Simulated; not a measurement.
# How fast states decay through Sr2CuO2F, part 2 of 2

Aim: relax a made-up compound, Sr2CuO2F, and see how good a tunnel barrier it would be. It is built by putting F for Br in the Sr2CuBrO2 structure of space group R-3m, with the volume rescaled by atomic radii. The parent structure comes from the Materials Project.

PBEsol DFT, plane waves, PAW files (the session's first sound run).

So far. Step 4 (Complex bands): At the listed wavevectors the last open channel is at -0.02 eV and the next at +2.08 eV on the grid. At +1.03 eV, the grid energy nearest the filling level (the middle of the gap on the SCF mesh), the slowest state at the listed wavevectors decays with κ = 0.350 Å⁻¹, its amplitude falling by e over 2.9 Å. Through 1 nm of this crystal that state's transmission falls by exp(−2 × 0.350 Å⁻¹ × 10 Å) = 9.1e-4.

The structure was built from a prototype and need not be the compound's stable phase.

## Step 7: A repeat with changed settings: output.transmission.temperature = 400.0

This step: PBEsol DFT, plane waves, PAW files; complex bands by layer matching along the plane's normal; changed: output.transmission.temperature = 400.0.

This run repeats an earlier one, its twin (the complex run, plane (101)), with one setting changed (output.transmission.temperature; files written aside). It is meant to test how the leads' temperature enters. Where the input is shown as a difference, that is against the step before, not the twin.

Contents of input.yaml:

```yaml
crystal:
  lattice:
    - [3.90541624, 0.0, 0.0]
    - [1.95270812, 8.255321119, 0.0]
    - [1.95270812, -0.461892269, 3.350501834]
  atoms:
    - { symbol: Sr, position: [0.46478989, 0.802815165, 0.267605055] }
    - { symbol: Sr, position: [0.53521011, 0.197184835, 0.732394945] }
    - { symbol: Cu, position: [0.0, 0.5, 0.5] }
    - { symbol: F, position: [0.0, 0.0, 0.0] }
    - { symbol: O, position: [0.1459968676, 0.2810046986, 0.4270015662] }
    - { symbol: O, position: [0.8540031324, 0.7189953014, 0.5729984338] }
kpoints:
  mp_grid: { grid: [8, 8, 8] }
scf:
  occupations: { method: fixed }
hamiltonian:
  xc: pbesol
output:
  eigenvalues: true
  transmission:
    leads: [[0, 0]]
    kpoints: [[0.0, 0.0], [-0.5, 0.0]]
    e_range: [-1.0, 3.06]
    de: 0.07
    temperature: 400.0
```

On the command line:

```
dft run input.yaml --threads 2 --pin off --max-ram 4096MiB --backend cpu --events-out ev --progress --plain --runs-dir out
```

The job ended after 1.7 min (2 threads of Arm Neoverse V2, shared host; peak memory 0.94 GiB; 2.8 min of CPU time).

K parallel (0, 0); values up to 1.5 1/Å, a degenerate pair printed once or twice; energies at which all values exceed this have no row. Im kz of the slowest decaying states against energy, zero at the highest filled level on the SCF mesh:

```tsv
energy (eV)	decay 1 (Å⁻¹)	decay 2 (Å⁻¹)	decay 3 (Å⁻¹)	decay 4 (Å⁻¹)
-1.00	0.195	0.471	0.547	0.632
-0.86	0.461	0.520	0.549	0.691
-0.65	0.438	0.548	0.661	0.706
-0.51	0.0962	0.407	0.522	0.534
-0.37	0.192	0.321	0.327	0.492
-0.16	0.300	0.535	0.714	0.752
-0.02	0.223	0.382	0.615	0.668
0.12	0.270	0.337	0.444	0.602
0.33	0.306	0.509	0.521	0.543
0.47	0.322	0.495	0.545	0.579
0.61	0.333	0.474	0.545	0.633
0.82	0.345	0.445	0.544	0.696
0.96	0.349	0.425	0.542	0.725
1.10	0.351	0.404	0.540	0.719
1.24	0.351	0.380	0.537	0.712
1.45	0.339	0.347	0.531	0.700
1.59	0.305	0.342	0.527	0.691
1.73	0.263	0.334	0.522	0.681
1.94	0.168	0.316	0.514	0.666
2.08	0.300	0.508	0.655	0.678
2.22	0.277	0.502	0.644	0.668
2.43	0.224	0.492	0.626	0.653
2.57	0.158	0.485	0.614	0.642
2.71	0.478	0.602	0.630	0.869
2.92	0.165	0.467	0.585	0.611
3.06	0.210	0.460	0.575	0.598
```

K parallel (-0.5, 0); values up to 1.5 1/Å, a degenerate pair printed once or twice; energies at which all values exceed this have no row. Table of Im kz of the slowest decaying states by energy, zero at the highest filled level on the SCF mesh:

```tsv
energy (eV)	decay 1 (Å⁻¹)	decay 2 (Å⁻¹)	decay 3 (Å⁻¹)	decay 4 (Å⁻¹)
-1.00	0.191	0.192	0.479	0.522
-0.79	0.330	0.479	0.527	0.818
-0.58	0.126	0.447	0.499	0.759
-0.37	0.362	0.435	0.453	0.580
-0.16	0.241	0.398	0.615	0.752
-0.02	0.355	0.388	0.776	0.777
0.19	0.373	0.404	0.482	0.492
0.40	0.425	0.457	0.544	0.552
0.61	0.445	0.484	0.586	0.592
0.82	0.452	0.497	0.620	0.621
1.03	0.449	0.500	0.641	0.652
1.24	0.439	0.495	0.653	0.687
1.45	0.423	0.481	0.659	0.710
1.66	0.401	0.458	0.660	0.686
1.87	0.371	0.423	0.656	0.657
2.08	0.331	0.373	0.631	0.648
2.22	0.298	0.328	0.616	0.641
2.43	0.227	0.229	0.593	0.627
2.64	0.0801	0.570	0.610	0.617
2.85	0.549	0.587	0.589	0.669
3.06	0.0750	0.527	0.557	0.564
```

The temperature enters the conductance and not T(E) itself. No conductance was computed here for it to change.

## Step 8: The same cell, other settings: scf.initial_density.chi_scale = 0.1 and basis.xc_grid = 3

This step: PBEsol DFT, plane waves, PAW files; complex bands by layer matching along the plane's normal; changed: scf.initial_density.chi_scale = 0.1, basis.xc_grid = 3.

This run repeats an earlier one, its twin (the complex run, plane (101)), with two settings changed (scf.initial_density.chi_scale, basis.xc_grid; files written aside). It is meant to test whether the numerical route changes the result or only the time. Where the input is shown as a difference, that is against the step before, not the twin.

Changes to input.yaml since step 7:

```diff
@@ -16,2 +16,3 @@
   occupations: { method: fixed }
+  initial_density: { chi_scale: 0.1 }
 hamiltonian:
@@ -25,2 +26,3 @@
     de: 0.07
-    temperature: 400.0
+basis:
+  xc_grid: 3
```

The job ended after 1.8 min (2 threads; peak memory 0.96 GiB).

K parallel (0, 0); values up to 1.5 1/Å, a degenerate pair printed once or twice; energies at which all values exceed this have no row. Im kz of the slowest decaying states against energy, zero at the highest filled level on the SCF mesh:

```tsv
energy (eV)	decay 1 (Å⁻¹)	decay 2 (Å⁻¹)	decay 3 (Å⁻¹)	decay 4 (Å⁻¹)
-1.00	0.195	0.471	0.547	0.632
-0.79	0.455	0.550	0.647	0.782
-0.58	0.425	0.543	0.595	0.728
-0.37	0.192	0.321	0.327	0.492
-0.16	0.300	0.535	0.714	0.752
-0.02	0.223	0.382	0.615	0.668
0.19	0.285	0.409	0.472	0.563
0.40	0.315	0.507	0.544	0.546
0.61	0.333	0.474	0.545	0.633
0.82	0.344	0.445	0.544	0.696
1.03	0.350	0.414	0.541	0.722
1.24	0.351	0.380	0.537	0.712
1.45	0.339	0.347	0.531	0.700
1.66	0.285	0.338	0.525	0.686
1.87	0.207	0.323	0.517	0.671
2.08	0.299	0.508	0.655	0.678
2.22	0.277	0.502	0.644	0.668
2.43	0.224	0.492	0.626	0.653
2.64	0.0877	0.482	0.608	0.636
2.85	0.124	0.471	0.591	0.618
3.06	0.210	0.460	0.575	0.598
```

K parallel (-0.5, 0); values up to 1.5 1/Å, a degenerate pair printed once or twice; energies at which all values exceed this have no row. Im kz of the slowest decaying states against energy, zero at the highest filled level on the SCF mesh:

```tsv
energy (eV)	decay 1 (Å⁻¹)	decay 2 (Å⁻¹)	decay 3 (Å⁻¹)	decay 4 (Å⁻¹)
-1.0000	0.191	0.192	0.479	0.522
-0.7200	0.231	0.471	0.518	0.810
-0.5100	0.195	0.309	0.418	0.488
-0.2300	0.327	0.373	0.470	0.508
-0.0200	0.355	0.388	0.776	0.777
0.2600	0.397	0.427	0.506	0.515
0.4700	0.434	0.468	0.559	0.567
0.7500	0.451	0.494	0.609	0.613
1.0300	0.449	0.500	0.641	0.652
1.2400	0.439	0.495	0.653	0.687
1.5200	0.417	0.474	0.660	0.710
1.7300	0.392	0.448	0.659	0.676
2.0100	0.346	0.392	0.640	0.651
2.2200	0.298	0.328	0.616	0.641
2.5000	0.179	0.194	0.585	0.622
2.7800	0.556	0.596	0.597	0.674
2.9900	0.534	0.567	0.573	0.660
```

The least decay constant is 0.350 Å⁻¹ against 0.350 Å⁻¹ in the twin: no change within 1 %.

## Step 9: Outcome

```
band gap                                         : 2.06 eV
least decay constant at mid-gap, normal to (101) : 0.350 Å⁻¹
least decay constant on a mesh, normal to (101)  : 0.350 Å⁻¹
```

With PBEsol, the slowest decay at the wavevectors tried is κ = 0.350 Å⁻¹, normal to (101). Through such a film the transmission near mid-gap falls as exp(−2κd), a factor of ten every 3.3 Å. A free electron under a barrier of half the gap would need a mass of 0.45 mₑ to decay at this rate. The compound is made up by substitution; its stability against other phases and against distortions of the cell's symmetry was not tested. A semilocal functional narrows gaps, so real decay constants are likely larger.

[Logs are printed without paths, hosts, clocks, repeated set-up lines and the standing remarks that a program may print on its own settings, such as how far it seeks lower states.]

[Hosts, paths, dates, database ids (printed as entryN), source tags and the programs' standing remarks are cut or masked in the printed files.]

[New means built here by substitution; the compound itself may be known and measured.]
